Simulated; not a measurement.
# The Y2NF2 MXene bilayer (AA) between two gates, part 2 of 3

Aim: charge, voltage and capacitance of the Y2NF2 MXene bilayer (AA) in a field-effect set-up.

Plane-wave DFT, PBE-D3(BJ), built-in PAW.

So far. Step 2 (Relaxing the slab): The lattice constant a goes from 3.406 to 3.462 Å.

## 3. Gated layer, added electrons 0, start network

The slab is cut off from its images along the normal. A charged sheet stands for each gate, the layer takes the opposite charge, and a barrier ahead of the sheet keeps electrons from leaking to it. The uncharged case sets the zero; a dense mesh is needed because few carriers fill a small part of the zone.

The cell differs from the one that the last finished run ended in (c 56.391 → 54.689 Å).

Contents of input.yaml:

```yaml
crystal:
  lattice:
    - [3.4621119518, 0.0, 0.0]
    - [-1.7310559759, 2.998276901, 0.0]
    - [0.0, 0.0, 54.6894217084]
  atoms:
    - { symbol: F, position: [0.3333333333, 0.6666666667, 0.3903862819] }
    - { symbol: "Y", position: [0.6666666667, 0.3333333333, 0.4131878285] }
    - { symbol: "N", position: [0.0, 0.0, 0.4374334802] }
    - { symbol: "Y", position: [0.3333333333, 0.6666666667, 0.4616437071] }
    - { symbol: F, position: [0.6666666667, 0.3333333333, 0.4838751064] }
    - { symbol: F, position: [0.3333333333, 0.6666666667, 0.5161248936] }
    - { symbol: "Y", position: [0.6666666667, 0.3333333333, 0.5383562929] }
    - { symbol: "N", position: [0.0, 0.0, 0.5625665198] }
    - { symbol: "Y", position: [0.3333333333, 0.6666666667, 0.5868121715] }
    - { symbol: F, position: [0.6666666667, 0.3333333333, 0.6096137181] }
  periodic: [true, true, false]
  symmetry: { detect: true }
kpoints:
  mp_grid: { grid: [36, 36, 1] }
  band_path:
    path: [[0, 0, 0], [0.5, 0, 0], [0.33333333, 0.33333333, 0], [0, 0, 0]]
    npoints: 16
hamiltonian:
  xc: pbe
  dispersion: d3bj
scf:
  occupations: { method: fermi_dirac, width: 0.05 }
  convergence: { dr2_threshold: 1.0e-10 }
output:
  forces: true
  eigenvalues: true
  dos: { projected: true, e_range: [-3, 3], de: 0.01 }
  write_potential: true
  write_density: true
  volumetric_format: npy
  elf: true
external_charges:
  - { charge: 0, barrier: 10, axis: 3, height: 35.839, sigma: 0.25 }
  - { charge: 0, barrier: 10, axis: 3, height: 18.85, sigma: 0.25 }
```

The run is started by

```sh
dft run input.yaml --threads 4 --pin off --max-ram 12288MiB --backend cpu --events-out ev --progress --plain --runs-dir out
```

Numbers of over 12 decimals in the logs are rounded to 6 here.

Log:

```text
[...]
Crystal: 10 atoms, lattice volume = 567.696 Å³
Basis set: ecut = 420 eV, 11049 PW (Γ), exchange–correlation on 48×48×750 points (8 copies of the dense FFT grid, shifted against one another)
Bands: 51, of which v1, the nominal top of the filled ones, is band 41 counted from 1 (40 counted from 0)
Symmetry: 6 space group operations
k-points: 127 of 1296 (time reversal used)
[...]
SCF iter   1: F=—  HF=-19415.025167 eV  |F-HF|=—  |Δ(HF+E_count)|=         —  Δρ=2.52e-3  dr2=7.61e-2  ethr=1.77e-3  ⟨swp⟩=11.6  Hψ=42184  notcnv=0  defer=226
[...]
SCF iter  12: F=-19415.020597 eV  HF=-19415.020597 eV  |F-HF|=5.82e-11  |Δ(HF+E_count)|=  1.82e-10  Δρ=5.33e-8  dr2=1.48e-11  ethr=1.00e-12  ⟨swp⟩=10.0  Hψ=42321  notcnv=0
SCF 1 converged in 12 iterations: F = -19415.020597 eV  dr2 = 1.48e-11
[...]
NSCF: frozen V_eff on 49 k-points
[...]
SCF converged after 12 iterations
Free energy (F): -19415.020597 eV
[...]
Internal energy: -19415.002040 eV  (E = F + TS)
E sigma→0 (E₀):  -19415.011318 eV
Entropy (-TS):   -0.018557 eV (-1.856 meV/atom)
Fermi energy:    -3.062350 eV
[...]
--- Forces (eV/Å), atoms and charges each counted from 1 ---
  atom   1  F      0.00000000     0.00000000     0.00652050
  atom   2  Y      0.00000000    -0.00000000     0.01000877
  atom   3  N      0.00000000     0.00000000    -0.00010857
  atom   4  Y      0.00000000     0.00000000    -0.00504517
  atom   5  F      0.00000000    -0.00000000     0.00458535
  atom   6  F     -0.00000000     0.00000000    -0.00458530
  atom   7  Y      0.00000000    -0.00000000     0.00504613
  atom   8  N      0.00000000    -0.00000000     0.00010812
  atom   9  Y      0.00000000     0.00000000    -0.01001487
  atom  10  F      0.00000000    -0.00000000    -0.00653776
  external charge   1     0.00000000     0.00000000     0.01494698
  external charge   2     0.00000000     0.00000000    -0.01492418
  max |Σ_I F_I| component, the external charges' with the atoms': 7.57e-9 eV/Å
--- Band table (eV; the first three rows and the last of 127) ---
  k-point 0: bands = [... 37 lower, -6.7202, -6.7115, -6.7115, -1.9994, -1.7715, -1.7715, -1.7459, -1.7357, ... 6 higher]
  k-point 1: bands = [... 37 lower, -6.7284, -6.7223, -6.7130, -1.9744, -1.8209, -1.7838, -1.7565, -1.7383, ... 6 higher]
  k-point 2: bands = [... 37 lower, -6.7702, -6.7281, -6.7174, -1.9402, -1.9130, -1.8874, -1.7319, -1.7117, ... 6 higher]
  k-point 126: bands = [... 37 lower, -7.4308, -7.0166, -7.0122, -1.8943, -1.8020, -1.4643, -1.4643, -1.3026, ... 6 higher]
```

It took 3.3 min on 4 threads of Arm Neoverse V2, shared host; peak memory 2.6 GiB; 13 min of CPU time.

Reading the cycles: dr2 is the Hartree energy of the density residual (eV), the measure of convergence; HF is the Harris–Foulkes estimate of the energy, which meets the free energy F at convergence.

This step gave:

```yaml
energy_at_zero_smearing: -19415.0113 eV
potential_beyond_the_upper_barrier_and_gate_less_the_barrier_from_the_fermi_level: 3.062 eV
```

Running mean over a fixed 2.8 Å (it still follows the layers) of the planar mean; beyond a gate it holds the 10 eV model barrier. The electron's electrostatic potential energy less the Fermi level by z:

z (Å), electron's electrostatic potential energy less the Fermi level (eV) and a bar from the least value:
```
        4       13.1 ##############################
        6       13.1 ##############################
        8       13.1 ##############################
       10       13.1 ##############################
       12       13.1 ##############################
       14       13.1 ##############################
       16       13.1 ##############################
       18       11.1 ###########################
       20        2.4 ################
       22       -8.7 ##
       24      -10.2 
       26       -8.3 ##
       28       -5.3 ######
       30      -10.1 
       32      -10.0 
       34       -1.4 ###########
       36        8.6 ########################
       38       13.1 ##############################
       40       13.1 ##############################
       42       13.1 ##############################
       44       13.1 ##############################
       46       13.1 ##############################
       48       13.1 ##############################
       50       13.1 ##############################
```

The density of states has structure finer than the step of the table below, so its rows give means over 0.1 eV, whole bins alone (the curve runs from -3 to 1.99 eV). Peaks (eV: height): 0.29: 3.24, 0.79: 3.11, 1.21: 5.07, 1.33: 4.67, 1.51: 3.93.

The density of states by energy, zero at the Fermi level; means over each step:

| energy (eV) | density of states (states/eV a cell) |
| --- | --- |
| -1.2 | 0 |
| -1.1 | 0.149 |
| -1.0 | 0.896 |
| -0.9 | 1.64 |
| -0.8 | 1.86 |
| -0.7 | 1.91 |
| -0.6 | 1.95 |
| -0.5 | 1.99 |
| -0.4 | 2.03 |
| -0.3 | 2.08 |
| -0.2 | 2.13 |
| -0.1 | 2.18 |
| 0.0 | 2.25 |
| 0.1 | 2.34 |
| 0.2 | 2.51 |
| 0.3 | 2.89 |
| 0.4 | 2.54 |
| 0.5 | 1.87 |
| 0.6 | 1.57 |
| 0.7 | 1.79 |
| 0.8 | 2.73 |
| 0.9 | 2.78 |
| 1.0 | 2.76 |
| 1.1 | 3.22 |
| 1.2 | 3.71 |
| 1.3 | 4.10 |
| 1.4 | 3.48 |
| 1.5 | 3.52 |
| 1.6 | 3.54 |
| 1.7 | 3.30 |
| 1.8 | 3.29 |
| 1.9 | 3.39 |

Projected DOS per atom over height of the atomic layer and energy from the Fermi level. Layers: F Y N Y F F Y N Y F from below.

Ten even steps from '0' (0.00 states/eV) to '9' (0.81 states/eV), each cell a mean:
```
0918008190
0918008190
0919009190
0919009190
0707007070
0606006060
0405005040
0707007070
0606006060
0505005050
0505005050
0505005050
0404004040
0101001010
0000000000
0000000000
0000000000
0000000000
0000000000
0000000000
0000000000
0000000000
```
Columns: height of the atomic layer (Å) from 21.4 to 33.3 (not evenly spaced); rows upwards: energy from the Fermi level (eV) from -2.98 to 1.97.

Electronic bands along the path, in eV, zero at the Fermi level:

```csv
point,band 37,band 38,band 39,band 40,band 41,band 42,band 43,band 44
Γ,-3.66,-3.66,-3.65,-3.65,1.06,1.29,1.29,1.32
halfway,-4.19,-4.14,-3.72,-3.71,-0.21,-0.12,1.62,1.74
M,-3.95,-3.93,-3.71,-3.71,-1.07,-0.93,2.21,2.35
halfway,-4.04,-4.03,-3.95,-3.94,-0.29,-0.17,2.30,2.43
K,-4.37,-4.37,-3.95,-3.95,1.17,1.26,1.60,1.60
halfway,-4.17,-4.12,-3.89,-3.88,0.31,0.39,0.71,0.72
Γ,-3.66,-3.66,-3.65,-3.65,1.06,1.29,1.29,1.32
```

Electrostatic potential energy in the ca plane at fractional y = 0.333, with atoms of Y and F within 0.2 Å of it. With pseudopotentials it is smooth inside the atoms' cores, unlike the true potential.

Ten even steps from '0' (-57 eV) to '9' (10 eV), each cell a mean:
```
54457777777778888765445777777777888888999999
20025777777534787751002677777753478888999999
00004778877201587630000477887620168888999999
10004778777312687740001577877731278888999999
31136777777756888763114677777775688888999999
66667777767778888776667777776777888888999999
77778877666778888877777887766677888888999999
77788877656778888877778877765677888888999999
77777877666778888877777787766677888888999999
```
Columns run along c (16.0 Å, from fractional 0.40 to 0.70 of the cell; values clipped at the 3rd and 97th percentile), rows up along a (3.5 Å). Atoms in or near the plane, at fractional coordinates: Y at (0.41, 0.67), F at (0.48, 0.67), Y at (0.54, 0.67), F at (0.61, 0.67).

ELF in the ca plane at fractional y = 0.333, with atoms of Y and F within 0.2 Å of it. It is the smooth field of the valence electrons, not physical close to the nuclei.

Ten even steps from '0' (0.00) to '9' (0.85), each cell a mean:
```
00000000000000001025863132100257620002686213
00000000000000000179998212102699961027999721
00000000000000000499579512213886983049858941
00000000000000000389799412213888982039979931
00000000000000000048995122101489840015999512
00000000000000012102431343111024300111242134
00000000000000135420014663134200001442001466
00000000000000245531025773135300002553002577
00000000000000123310112553122101101221011255
```
Columns run along c (16.0 Å, from fractional 0.28 to 0.57 of the cell), rows up along a (3.5 Å). Atoms in or near the plane, at fractional coordinates: Y at (0.41, 0.67), F at (0.48, 0.67), Y at (0.54, 0.67).

Valence density in the ca plane at fractional y = 0.333, with atoms of Y and F within 0.2 Å of it. It is the smooth field of the valence electrons, not physical close to the nuclei.

Ten steps, logarithmic in the rise over the least value, from '0' (0 e/Å³) to '9' (12 e/Å³), each cell a mean:
```
00000000000000000000123443222111233311012344
00000000000000000000136776311111367641014677
00000000000000000000146777421111489962125777
00000000000000000000146776421111379852014677
00000000000000000000125665321111245431013566
00000000000000000001112332222222222110111233
00000000000000000001221112232233211000122111
00000000000000000001221112233333210001122111
00000000000000000001111222222222211100111122
```
Columns run along c (16.0 Å, from fractional 0.26 to 0.55 of the cell), rows up along a (3.5 Å). Atoms in or near the plane, at fractional coordinates: Y at (0.41, 0.67), F at (0.48, 0.67), Y at (0.54, 0.67).

There is no gap.

## 4. Gated layer, added electrons 3×10¹³ per cm², start atoms

input.yaml: that of step 3 with these lines changed.

```diff
@@ -18,7 +18,5 @@
   symmetry: { detect: true }
+total_charge: -0.031142
 kpoints:
   mp_grid: { grid: [36, 36, 1] }
-  band_path:
-    path: [[0, 0, 0], [0.5, 0, 0], [0.33333333, 0.33333333, 0], [0, 0, 0]]
-    npoints: 16
 hamiltonian:
@@ -32,3 +30,2 @@
   eigenvalues: true
-  dos: { projected: true, e_range: [-3, 3], de: 0.01 }
   write_potential: true
@@ -36,5 +33,6 @@
   volumetric_format: npy
-  elf: true
 external_charges:
   - { charge: 0, barrier: 10, axis: 3, height: 35.839, sigma: 0.25 }
+  - { charge: 0.015571, axis: 3, height: 37.339, sigma: 0.33 }
   - { charge: 0, barrier: 10, axis: 3, height: 18.85, sigma: 0.25 }
+  - { charge: 0.015571, axis: 3, height: 17.35, sigma: 0.33 }
```

Log:

```text
[...]
Crystal: 10 atoms, lattice volume = 567.696 Å³
Basis set: ecut = 420 eV, 11049 PW (Γ), exchange–correlation on 48×48×750 points (8 copies of the dense FFT grid, shifted against one another)
Bands: 52, of which v1, the nominal top of the filled ones, is band 41 counted from 1 (40 counted from 0)
Symmetry: 6 space group operations
k-points: 127 of 1296 (time reversal used)
[...]
SCF iter   1: F=—  HF=-19424.195896 eV  |F-HF|=—  |Δ(HF+E_count)|=         —  Δρ=6.38e-2  dr2=3.47e1  ethr=3.10e-3  ⟨swp⟩=13.1  Hψ=46381  notcnv=0  defer=60
[...]
SCF iter  15: F=-19415.100024 eV  HF=-19415.100024 eV  |F-HF|=1.71e-10  |Δ(HF+E_count)|=  6.91e-11  Δρ=4.51e-8  dr2=7.61e-12  ethr=1.00e-12  ⟨swp⟩=30.4  Hψ=63944  notcnv=0
SCF 1 converged in 15 iterations: F = -19415.100024 eV  dr2 = 7.61e-12
[...]
SCF converged after 15 iterations
Free energy (F): -19415.100024 eV
[...]
Internal energy: -19415.081372 eV  (E = F + TS)
E sigma→0 (E₀):  -19415.090698 eV
Entropy (-TS):   -0.018652 eV (-1.865 meV/atom)
Fermi energy:    -1.989452 eV
[...]
--- Forces (eV/Å), atoms and charges each counted from 1 ---
  atom   1  F      0.00000000     0.00000000    -0.11296724
  atom   2  Y      0.00000000    -0.00000000     0.16028866
  atom   3  N     -0.00000000     0.00000000    -0.01340230
  atom   4  Y     -0.00000000     0.00000000    -0.02480940
  atom   5  F      0.00000000    -0.00000000     0.00646961
  atom   6  F      0.00000000     0.00000000    -0.00646966
  atom   7  Y      0.00000000    -0.00000000     0.02480955
  atom   8  N      0.00000000    -0.00000000     0.01340177
  atom   9  Y     -0.00000000     0.00000000    -0.16029433
  atom  10  F      0.00000000    -0.00000000     0.11294903
  external charge   1     0.00000000     0.00000000     0.01636063
  external charge   2     0.00000000     0.00000000    -0.00211225
  external charge   3     0.00000000     0.00000000    -0.01633631
  external charge   4     0.00000000     0.00000000     0.00211225
  max |Σ_I F_I| component, the external charges' with the atoms': 9.76e-9 eV/Å
--- Band table (eV; the first three rows and the last of 127) ---
  k-point 0: bands = [... 37 lower, -5.6535, -5.6448, -5.6448, -0.9889, -0.7084, -0.7084, -0.6993, -0.6730, ... 7 higher]
  k-point 1: bands = [... 37 lower, -5.6617, -5.6555, -5.6462, -0.9628, -0.7686, -0.7247, -0.6934, -0.6826, ... 7 higher]
  k-point 2: bands = [... 37 lower, -5.7035, -5.6612, -5.6505, -0.8937, -0.8787, -0.8433, -0.6780, -0.6485, ... 7 higher]
  k-point 126: bands = [... 37 lower, -6.3622, -5.9498, -5.9454, -0.8401, -0.7513, -0.4028, -0.4028, -0.2434, ... 7 higher]
```

Wall time 3.3 min (4 threads); peak memory 2.6 GiB; 13 min of CPU time.

Numbers from this step:

| Quantity | Value |
| --- | --- |
| energy at zero smearing | -19415.0907 eV |
| potential beyond the upper barrier and gate, less the barrier, from the Fermi level | 1.989 eV |

Force by atom:

```
atom  x (eV/Å)  y (eV/Å)  z (eV/Å)   size
  F1     0.000     0.000    -0.113  0.113
  Y2     0.000     0.000     0.160  0.160
  N3     0.000     0.000    -0.013  0.013
  Y4     0.000     0.000    -0.025  0.025
  F5     0.000     0.000     0.006  0.006
  F6     0.000     0.000    -0.006  0.006
  Y7     0.000     0.000     0.025  0.025
  N8     0.000     0.000     0.013  0.013
  Y9     0.000     0.000    -0.160  0.160
 F10     0.000     0.000     0.113  0.113
```

Against the uncharged case this takes +1.07 V.

## 5. Gated layer, added electrons -3×10¹³ per cm², start atoms

input.yaml: that of step 4 with these lines changed.

```diff
@@ -18,3 +18,3 @@
   symmetry: { detect: true }
-total_charge: -0.031142
+total_charge: 0.031142
 kpoints:
@@ -35,4 +35,4 @@
   - { charge: 0, barrier: 10, axis: 3, height: 35.839, sigma: 0.25 }
-  - { charge: 0.015571, axis: 3, height: 37.339, sigma: 0.33 }
+  - { charge: -0.015571, axis: 3, height: 37.339, sigma: 0.33 }
   - { charge: 0, barrier: 10, axis: 3, height: 18.85, sigma: 0.25 }
-  - { charge: 0.015571, axis: 3, height: 17.35, sigma: 0.33 }
+  - { charge: -0.015571, axis: 3, height: 17.35, sigma: 0.33 }
```

Log:

```text
[...]
Crystal: 10 atoms, lattice volume = 567.696 Å³
Basis set: ecut = 420 eV, 11049 PW (Γ), exchange–correlation on 48×48×750 points (8 copies of the dense FFT grid, shifted against one another)
Bands: 51, of which v1, the nominal top of the filled ones, is band 41 counted from 1 (40 counted from 0)
Symmetry: 6 space group operations
k-points: 127 of 1296 (time reversal used)
[...]
--- Band table (eV; the first three rows and the last of 127) ---
  k-point 0: bands = [... 37 lower, -7.7914, -7.7827, -7.7827, -3.0291, -2.8393, -2.8393, -2.8070, -2.8031, ... 6 higher]
  k-point 1: bands = [... 37 lower, -7.7996, -7.7935, -7.7842, -3.0062, -2.8848, -2.8474, -2.8243, -2.8006, ... 6 higher]
  k-point 2: bands = [... 37 lower, -7.8414, -7.7994, -7.7887, -3.0028, -2.9763, -2.9210, -2.7922, -2.7795, ... 6 higher]
  k-point 126: bands = [... 37 lower, -8.5038, -8.0880, -8.0836, -2.9539, -2.8581, -2.5310, -2.5310, -2.3667, ... 6 higher]
[key lines of the parts left out:]
SCF converged after 14 iterations
Free energy (F): -19414.909252 eV
Fermi energy:    -4.140113 eV
```

Wall time 3.3 min (4 threads); peak memory 2.6 GiB; 13 min of CPU time.

Against the uncharged case this takes -1.08 V.

## 6. Gated layer, added electrons 8×10¹³ per cm², start atoms

input.yaml: that of step 5 with these lines changed.

```diff
@@ -18,3 +18,3 @@
   symmetry: { detect: true }
-total_charge: 0.031142
+total_charge: -0.083042
 kpoints:
@@ -35,4 +35,4 @@
   - { charge: 0, barrier: 10, axis: 3, height: 35.839, sigma: 0.25 }
-  - { charge: -0.015571, axis: 3, height: 37.339, sigma: 0.33 }
+  - { charge: 0.041521, axis: 3, height: 37.339, sigma: 0.33 }
   - { charge: 0, barrier: 10, axis: 3, height: 18.85, sigma: 0.25 }
-  - { charge: -0.015571, axis: 3, height: 17.35, sigma: 0.33 }
+  - { charge: 0.041521, axis: 3, height: 17.35, sigma: 0.33 }
```

Log:

```text
[...]
Crystal: 10 atoms, lattice volume = 567.696 Å³
Basis set: ecut = 420 eV, 11049 PW (Γ), exchange–correlation on 48×48×750 points (8 copies of the dense FFT grid, shifted against one another)
Bands: 52, of which v1, the nominal top of the filled ones, is band 41 counted from 1 (40 counted from 0)
Symmetry: 6 space group operations
k-points: 127 of 1296 (time reversal used)
[...]
--- Band table (eV; the first three rows and the last of 127) ---
  k-point 0: bands = [... 37 lower, -3.8869, -3.8781, -3.8781, 0.6365, 0.8546, 1.0517, 1.0517, 1.0754, ... 7 higher]
  k-point 1: bands = [... 37 lower, -3.8951, -3.8888, -3.8795, 0.6621, 0.8563, 1.0282, 1.0324, 1.0667, ... 7 higher]
  k-point 2: bands = [... 37 lower, -3.9369, -3.8943, -3.8836, 0.7322, 0.8212, 0.9100, 1.0133, 1.0870, ... 7 higher]
  k-point 126: bands = [... 37 lower, -4.5928, -4.1831, -4.1788, 0.9036, 0.9866, 1.3537, 1.3537, 1.5096, ... 7 higher]
[key lines of the parts left out:]
SCF converged after 15 iterations
Free energy (F): -19415.161916 eV
Fermi energy:    -0.213450 eV
```

Run time: 3.3 min. Hardware: 4 threads; peak memory 2.6 GiB; 13 min of CPU time.

Against the uncharged case this takes +2.85 V.

## 7. Gated layer, added electrons -8×10¹³ per cm², start atoms

input.yaml: that of step 6 with these lines changed.

```diff
@@ -18,3 +18,3 @@
   symmetry: { detect: true }
-total_charge: -0.083042
+total_charge: 0.083042
 kpoints:
@@ -35,4 +35,4 @@
   - { charge: 0, barrier: 10, axis: 3, height: 35.839, sigma: 0.25 }
-  - { charge: 0.041521, axis: 3, height: 37.339, sigma: 0.33 }
+  - { charge: -0.041521, axis: 3, height: 37.339, sigma: 0.33 }
   - { charge: 0, barrier: 10, axis: 3, height: 18.85, sigma: 0.25 }
-  - { charge: 0.041521, axis: 3, height: 17.35, sigma: 0.33 }
+  - { charge: -0.041521, axis: 3, height: 17.35, sigma: 0.33 }
```

Log:

```text
[...]
Crystal: 10 atoms, lattice volume = 567.696 Å³
Basis set: ecut = 420 eV, 11049 PW (Γ), exchange–correlation on 48×48×750 points (8 copies of the dense FFT grid, shifted against one another)
Bands: 51, of which v1, the nominal top of the filled ones, is band 41 counted from 1 (40 counted from 0)
Symmetry: 6 space group operations
k-points: 127 of 1296 (time reversal used)
[...]
--- Band table (eV; the first three rows and the last of 127) ---
  k-point 0: bands = [... 37 lower, -9.5856, -9.5769, -9.5769, -4.7755, -4.6285, -4.6285, -4.5915, -4.5915, ... 6 higher]
  k-point 1: bands = [... 37 lower, -9.5937, -9.5877, -9.5785, -4.7572, -4.6711, -4.6296, -4.6135, -4.5819, ... 6 higher]
  k-point 2: bands = [... 37 lower, -9.6355, -9.5938, -9.5832, -4.7872, -4.7635, -4.6696, -4.5700, -4.5687, ... 6 higher]
  k-point 126: bands = [... 37 lower, -10.3012, -9.8828, -9.8783, -4.7310, -4.6292, -4.3189, -4.3189, -4.1500, ... 6 higher]
[key lines of the parts left out:]
SCF converged after 15 iterations
Free energy (F): -19414.652384 eV
Fermi energy:    -5.946106 eV
```

The job ended after 3.5 min (4 threads; peak memory 2.6 GiB; 14 min of CPU time).

Against the uncharged case this takes -2.88 V.

[end of part 2 of 3]

[Logs are printed without paths, hosts, clocks, repeated set-up lines and the standing remarks that a program may print on its own settings, such as how far it seeks lower states.]

[Hosts, paths, dates, database ids (printed as entryN), source tags and the programs' standing remarks are cut or masked in the printed files.]

[Maps of the electrostatic potential energy from the program leave out the sawtooth potential of an applied field or a dipole correction, so their vacuum need not be flat; planar profiles and work functions include it.]
